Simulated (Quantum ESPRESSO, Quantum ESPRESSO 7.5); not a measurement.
## Si, zinc blende or diamond type, strained in the (001) plane, stepped through biaxial strain in the plane

Aim: how the results for Si, zinc blende or diamond type, strained in the (001) plane change with biaxial strain in the plane.

Main program and level: Quantum ESPRESSO 7.5; plane-wave DFT, PBE, GBRV ultrasoft pseudopotentials.

## (1) Starting point

The structure is cubic, space group Fd-3m (No. 227). Conventional cell: a = 5.470 Å, b = 5.470 Å, c = 5.470 Å, α = 90.00°, β = 90.00°, γ = 90.00°. Si has 4 Si at 2.37 Å nearest.

Set-up: The cubic cell is relaxed first; each member is held at its strain in the plane while the axis along [001] relaxes. pwcond (ikind = 0) gives the complex bands along [001] at three points across. Fixed occupations.

Members -2, -1, 0, 1 and 2 took the same steps and show in the table alone.

## (2) Variable-cell relaxation of the reference

The bulk crystal is relaxed in cell and atoms; the members are built on its lattice constants.

Contents of ref.vc.in:

```
&control
  prefix = 'ref.vc'
  outdir = './out'
  pseudo_dir = './pseudo'
  nstep = 40
  forc_conv_thr = 0.001
  calculation = 'vc-relax'
/
&system
  ibrav = 0
  nat = 4
  ntyp = 1
  ecutwfc = 50
  ecutrho = 250
  occupations = 'fixed'
/
&electrons
  conv_thr = 1e-10
  mixing_beta = 0.6
  electron_maxstep = 120
/
&ions
/
&cell
  press_conv_thr = 0.2
/
ATOMIC_SPECIES
  Si  28.0850  si_pbe_v1.uspp.F.UPF
CELL_PARAMETERS angstrom
  3.86787409309041 0.00000000000000 0.00000000000000
  0.00000000000000 3.86787409309041 0.00000000000000
  0.00000000000000 0.00000000000000 5.47000000000000
ATOMIC_POSITIONS crystal
  Si  0.000000000000 0.000000000000 0.000000000000
  Si  0.500000000000 0.000000000000 0.250000000000
  Si  0.500000000000 0.500000000000 0.500000000000
  Si  0.000000000000 0.500000000000 0.750000000000
K_POINTS automatic
  6 6 6 0 0 0
```

Started as:

```bash
> OMP_NUM_THREADS=1 mpirun -n 4 pw.x -nk 4 -in ref.vc.in > ref.vc.out
```

Log:

```text
Program PWSCF v.7.5 starts
[citation notice left out]

     Parallel version (MPI & OpenMP), running on       4 processor cores
     Number of MPI processes:                 4
     Threads/MPI process:                     1

     MPI processes distributed on     1 nodes
[...]
Current dimensions of program PWSCF are:
     Max number of different atomic species (ntypx) = 10
     Max number of k-points (npk) =  40000
     Max angular momentum in pseudopotentials (lmaxx) =  4
     Found identity + ( -0.5000 -0.5000 -0.5000) symmetry
     This is a supercell, fractional translations are disabled
     Message from routine setup:
     using ibrav=0 with symmetry is DISCOURAGED, use correct ibrav instead

     K-points division:     npool     =       4
     Subspace diagonalization in iterative solution of the eigenvalue problem:
     a serial algorithm will be used

     G-vector sticks info
     --------------------
     sticks:   dense  smooth     PW     G-vecs:    dense   smooth      PW
     Sum        1069     853    253                36841    26427    4309

     Using Slab Decomposition

     bravais-lattice index     =            0
     lattice parameter (alat)  =       7.3092  a.u.
     unit-cell volume          =     552.2409 (a.u.)^3
     number of atoms/cell      =            4
     number of atomic types    =            1
     number of electrons       =        16.00
     number of Kohn-Sham states=            8
     kinetic-energy cutoff     =      50.0000  Ry
     charge density cutoff     =     250.0000  Ry
     scf convergence threshold =      1.0E-10
     mixing beta               =       0.6000
     number of iterations used =            8  plain     mixing
     energy convergence thresh.=      1.0E-04
     force convergence thresh. =      1.0E-03
     press convergence thresh. =      2.0E-01
     Exchange-correlation= SLA  PW   PBE  PBE
                           (   1   4   3   4   0   0   0)
     nstep                     =           40

     celldm(1)=   7.309223  celldm(2)=   0.000000  celldm(3)=   0.000000
     celldm(4)=   0.000000  celldm(5)=   0.000000  celldm(6)=   0.000000

     crystal axes: (cart. coord. in units of alat)
               a(1) = (   1.000000   0.000000   0.000000 )
               a(2) = (   0.000000   1.000000   0.000000 )
               a(3) = (   0.000000   0.000000   1.414214 )

     reciprocal axes: (cart. coord. in units 2 pi/alat)
               b(1) = (  1.000000  0.000000  0.000000 )
               b(2) = (  0.000000  1.000000  0.000000 )
               b(3) = (  0.000000  0.000000  0.707107 )

     PseudoPot. # 1 for Si read from file:
     ./pseudo/si_pbe_v1.uspp.F.UPF
     Pseudo is Ultrasoft + core correction, Zval =  4.0
     Generated by new atomic code, or converted to UPF format
     Using radial grid of  899 points,  6 beta functions with:
                l(1) =   0
                l(2) =   0
                l(3) =   1
                l(4) =   1
                l(5) =   2
                l(6) =   2
     Q(r) pseudized with  8 coefficients,  rinner =    0.900   0.900   0.900
                                                       0.900   0.900

     atomic species   valence    mass     pseudopotential
     Si                4.00    28.08500     Si( 1.00)

      8 Sym. Ops. (no inversion) found

   Cartesian axes

     site n.     atom                  positions (alat units)
         1        Si     tau(   1) = (   0.0000000   0.0000000   0.0000000  )
         2        Si     tau(   2) = (   0.5000000   0.0000000   0.3535534  )
         3        Si     tau(   3) = (   0.5000000   0.5000000   0.7071068  )
         4        Si     tau(   4) = (   0.0000000   0.5000000   1.0606602  )

     number of k points=    40
                       cart. coord. in units 2pi/alat
        k(    1) = (   0.0000000   0.0000000   0.0000000), wk =   0.0092593
        k(    2) = (   0.0000000   0.0000000   0.1178511), wk =   0.0185185
        k(    3) = (   0.0000000   0.0000000   0.2357023), wk =   0.0185185
        k(    4) = (   0.0000000   0.0000000  -0.3535534), wk =   0.0092593
        k(    5) = (   0.0000000   0.1666667   0.0000000), wk =   0.0370370
        k(    6) = (   0.0000000   0.1666667   0.1178511), wk =   0.0740741
        k(    7) = (   0.0000000   0.1666667   0.2357023), wk =   0.0740741
        k(    8) = (   0.0000000   0.1666667  -0.3535534), wk =   0.0370370
        k(    9) = (   0.0000000   0.3333333   0.0000000), wk =   0.0370370
        k(   10) = (   0.0000000   0.3333333   0.1178511), wk =   0.0740741
[...]
k(   40) = (  -0.5000000  -0.5000000  -0.3535534), wk =   0.0092593

     Dense  grid:    36841 G-vectors     FFT dimensions: (  40,  40,  54)

     Smooth grid:    26427 G-vectors     FFT dimensions: (  36,  36,  48)

     Estimated max dynamical RAM per process >      60.22 MB

     Estimated total dynamical RAM >     213.89 MB

     Initial potential from superposition of free atoms

     starting charge      15.9973, renormalised to      16.0000
     Starting wfcs are   16 randomized atomic wfcs

     total cpu time spent up to now is        2.3 secs

     per-process dynamical memory:    32.6 Mb

     Self-consistent Calculation

     iteration #  1     ecut=    50.00 Ry     beta= 0.60
     Davidson diagonalization with overlap
     ethr =  1.00E-02,  avg # of iterations =  2.0

     Threshold (ethr) on eigenvalues was too large:
     Diagonalizing with lowered threshold

     Davidson diagonalization with overlap
     ethr =  6.25E-04,  avg # of iterations =  1.1

     total cpu time spent up to now is        4.0 secs

     total energy              =     -38.38312861 Ry
     estimated scf accuracy    <       0.10772614 Ry

     iteration #  2     ecut=    50.00 Ry     beta= 0.60
[...]
total energy              =     -38.38475514 Ry
     estimated scf accuracy    <       0.01107353 Ry

     iteration #  3     ecut=    50.00 Ry     beta= 0.60
[...]
total energy              =     -38.38562114 Ry
     estimated scf accuracy    <       0.00017592 Ry

     iteration #  4     ecut=    50.00 Ry     beta= 0.60
[...]
total energy              =     -38.38580398 Ry
     estimated scf accuracy    <       0.00000191 Ry

     iteration #  5     ecut=    50.00 Ry     beta= 0.60
[...]
total energy              =     -38.38581091 Ry
     estimated scf accuracy    <       0.00000041 Ry

[...]
3.867958445   0.000000000   0.000000000
   0.000000000   3.867958445   0.000000000
   0.000000000   0.000000000   5.464965076

ATOMIC_POSITIONS (crystal)
Si               0.0000000000        0.0000000000        0.0000000000
Si               0.5000000000        0.0000000000        0.2500000280
Si               0.5000000000        0.5000000000        0.5000000000
Si               0.0000000000        0.5000000000        0.7499999720

[...]
NEW-OLD atomic charge density approx. for the potential
     New effective cutoffs (rho, wfc):  250.23   50.06

     total cpu time spent up to now is       20.0 secs

     per-process dynamical memory:    69.9 Mb

     Self-consistent Calculation

     iteration #  1     ecut=    50.00 Ry     beta= 0.60
     Davidson diagonalization with overlap
     ethr =  1.00E-06,  avg # of iterations =  1.8

     Threshold (ethr) on eigenvalues was too large:
     Diagonalizing with lowered threshold

     Davidson diagonalization with overlap
     ethr =  1.84E-10,  avg # of iterations =  5.5

     total cpu time spent up to now is       22.1 secs

     total energy              =     -38.38581755 Ry
     estimated scf accuracy    <       0.00000003 Ry

[...]
iteration #  5     ecut=    50.00 Ry     beta= 0.60
[...]
End of self-consistent calculation

[...]
highest occupied level (ev):     5.9839

!    total energy              =     -38.38581756 Ry
     estimated scf accuracy    <          3.7E-13 Ry

     The total energy is the sum of the following terms:
     one-electron contribution =       9.89921765 Ry
     hartree contribution      =       2.27108855 Ry
     xc contribution           =     -17.19416577 Ry
     ewald contribution        =     -33.36195799 Ry

     convergence has been achieved in   5 iterations

     Forces acting on atoms (cartesian axes, Ry/au):

     atom    1 type  1   force =     0.00000000    0.00000000    0.00000000
     atom    2 type  1   force =     0.00000000    0.00000000   -0.00000010
     atom    3 type  1   force =     0.00000000    0.00000000    0.00000000
     atom    4 type  1   force =     0.00000000    0.00000000    0.00000010

     Total force =     0.000000     Total SCF correction =     0.000000
     SCF correction compared to forces is large: reduce conv_thr to get better values

     Computing stress (Cartesian axis) and pressure

          total   stress  (Ry/bohr**3)                   (kbar)     P=       -0.16
   0.00000249   0.00000000   0.00000000            0.37        0.00        0.00
   0.00000000   0.00000249   0.00000000            0.00        0.37        0.00
   0.00000000   0.00000000  -0.00000815            0.00        0.00       -1.20

     Energy error            =      2.9E-06 Ry
     Gradient error          =      9.8E-08 Ry/Bohr
     Cell gradient error     =      1.2E+00 kbar

     number of scf cycles    =   3
     number of bfgs steps    =   2

     enthalpy           old  =     -38.3858146791 Ry
     enthalpy           new  =     -38.3858175571 Ry

     CASE: enthalpy          _new < enthalpy          _old

     new trust radius        =       0.0034007440 bohr
     new conv_thr            =            1.0E-12 Ry

     new unit-cell volume =    551.51530 a.u.^3 (    81.72614 Ang^3 )
     density =      2.28256 g/cm^3

CELL_PARAMETERS (angstrom)
   3.868512758   0.000000000   0.000000000
   0.000000000   3.868512758   0.000000000
   0.000000000   0.000000000   5.461009065

ATOMIC_POSITIONS (crystal)
Si               0.0000000000        0.0000000000        0.0000000000
Si               0.5000000000        0.0000000000        0.2500000129
Si               0.5000000000        0.5000000000        0.5000000000
Si               0.0000000000        0.5000000000        0.7499999871

[...]
NEW-OLD atomic charge density approx. for the potential
     New effective cutoffs (rho, wfc):  250.59   50.13

     total cpu time spent up to now is       27.3 secs

     per-process dynamical memory:    69.9 Mb

[...]
!    total energy              =     -38.38581999 Ry
[...]
Total force =     0.000000     Total SCF correction =     0.000000
[...]
number of bfgs steps    =   3
[...]
new trust radius        =       0.0017699539 bohr
[...]
!    total energy              =     -38.38582056 Ry
[...]
Total force =     0.000000     Total SCF correction =     0.000000
[...]
number of bfgs steps    =   4
[...]
new trust radius        =       0.0004994450 bohr
[...]
!    total energy              =     -38.38582073 Ry
[...]
Total force =     0.000000     Total SCF correction =     0.000000
[...]
Self-consistent Calculation

     iteration #  1     ecut=    50.00 Ry     beta= 0.60
     Davidson diagonalization with overlap
     ethr =  1.00E-06,  avg # of iterations = 10.0

     total cpu time spent up to now is       50.4 secs

     total energy              =     -38.38333878 Ry
     estimated scf accuracy    <       0.11024146 Ry

[...]
iteration # 10     ecut=    50.00 Ry     beta= 0.60
[...]
End of self-consistent calculation

          k = 0.0000 0.0000 0.0000 (  3299 PWs)   bands (ev):

    -5.8363  -1.7573  -1.7573   3.1731   3.1731   5.9777   5.9777   5.9952

          k = 0.0000 0.0000 0.1181 (  3299 PWs)   bands (ev):

    -5.7166  -2.9480  -0.4252   3.2813   3.2813   5.2842   5.5582   5.5582

          k = 0.0000 0.0000 0.2362 (  3291 PWs)   bands (ev):

    -5.3594  -3.9610   1.0020   3.6022   3.6022   3.9382   4.8092   4.8092

          k = 0.0000 0.0000-0.3543 (  3272 PWs)   bands (ev):

    -4.7706  -4.7706   2.4740   2.4740   4.1227   4.1227   4.1227   4.1227

          k =-0.0000 0.1666 0.0000 (  3307 PWs)   bands (ev):

    -5.5990  -1.9047  -1.4984   2.2189   3.3622   4.3913   5.1507   5.8583

          k =-0.0000 0.1666 0.1181 (  3298 PWs)   bands (ev):

    -5.4816  -2.8194  -0.5303   2.4280   3.4660   3.6184   5.5343   5.5495

[...]
highest occupied level (ev):     5.9952

!    total energy              =     -38.38582040 Ry
     estimated scf accuracy    <          9.1E-13 Ry

     The total energy is the sum of the following terms:
     one-electron contribution =       9.90497132 Ry
     hartree contribution      =       2.27038785 Ry
     xc contribution           =     -17.19502855 Ry
     ewald contribution        =     -33.36615102 Ry

     convergence has been achieved in  10 iterations

     Forces acting on atoms (cartesian axes, Ry/au):

     atom    1 type  1   force =     0.00000000    0.00000000    0.00000000
     atom    2 type  1   force =     0.00000000    0.00000000   -0.00000018
     atom    3 type  1   force =     0.00000000    0.00000000    0.00000000
     atom    4 type  1   force =     0.00000000    0.00000000    0.00000018

     Total force =     0.000000     Total SCF correction =     0.000000
     SCF correction compared to forces is large: reduce conv_thr to get better values

     Computing stress (Cartesian axis) and pressure

          total   stress  (Ry/bohr**3)                   (kbar)     P=        0.18
   0.00000125  -0.00000000   0.00000000            0.18       -0.00        0.00
  -0.00000000   0.00000125   0.00000000           -0.00        0.18        0.00
   0.00000000   0.00000000   0.00000107            0.00        0.00        0.16

[...]
=------------------------------------------------------------------------------=
   JOB DONE.
=------------------------------------------------------------------------------=
```

It took 63 s on 4 MPI ranks of Intel Xeon at 2.70GHz, shared host; peak memory 0.41 GiB; 4.2 min of CPU time.

The steps of the relaxation:

| step | energy less that of the first step (eV) | largest force (eV/Å) | volume (Å³) |
| --- | --- | --- | --- |
| 1 | 0.0000 | 0.0000 | 81.83 |
| 2 | 0.0000 | 0.0000 | 81.79 |
| 3 | -0.0001 | 0.0000 | 81.76 |
| 4 | -0.0001 | 0.0000 | 81.73 |
| 5 | -0.0001 | 0.0000 | 81.72 |
| 6 | -0.0001 | 0.0000 | 81.73 |
| 7 | -0.0001 | 0.0000 | 81.73 |

| cell as run | before | after | change |
| --- | --- | --- | --- |
| a (Å) | 3.868 | 3.870 | +0.0 % |
| b (Å) | 3.868 | 3.870 | +0.0 % |
| c (Å) | 5.470 | 5.458 | -0.2 % |
| volume (Å³/atom) | 20.46 | 20.43 | -0.1 % |

 The last row is no step: it is a fresh SCF in the final cell with a new plane-wave basis, +0 meV from the row before.

This step gave:

| Property | Result |
| --- | --- |
| free energy | -522.2657 eV |
| valence top, on the run's zero | 5.995 eV |

[end of part 1 of 5]

[Logs are printed without paths, hosts, clocks, repeated set-up lines and the standing remarks that a program may print on its own settings, such as how far it seeks lower states.]

[Hosts, paths, dates, database ids (printed as entryN), source tags and the programs' standing remarks are cut or masked in the printed files.]

[Maps of the electrostatic potential energy from the unnamed code leave out the sawtooth potential of an applied field or a dipole correction, so their vacuum need not be flat; planar profiles and work functions include it.]
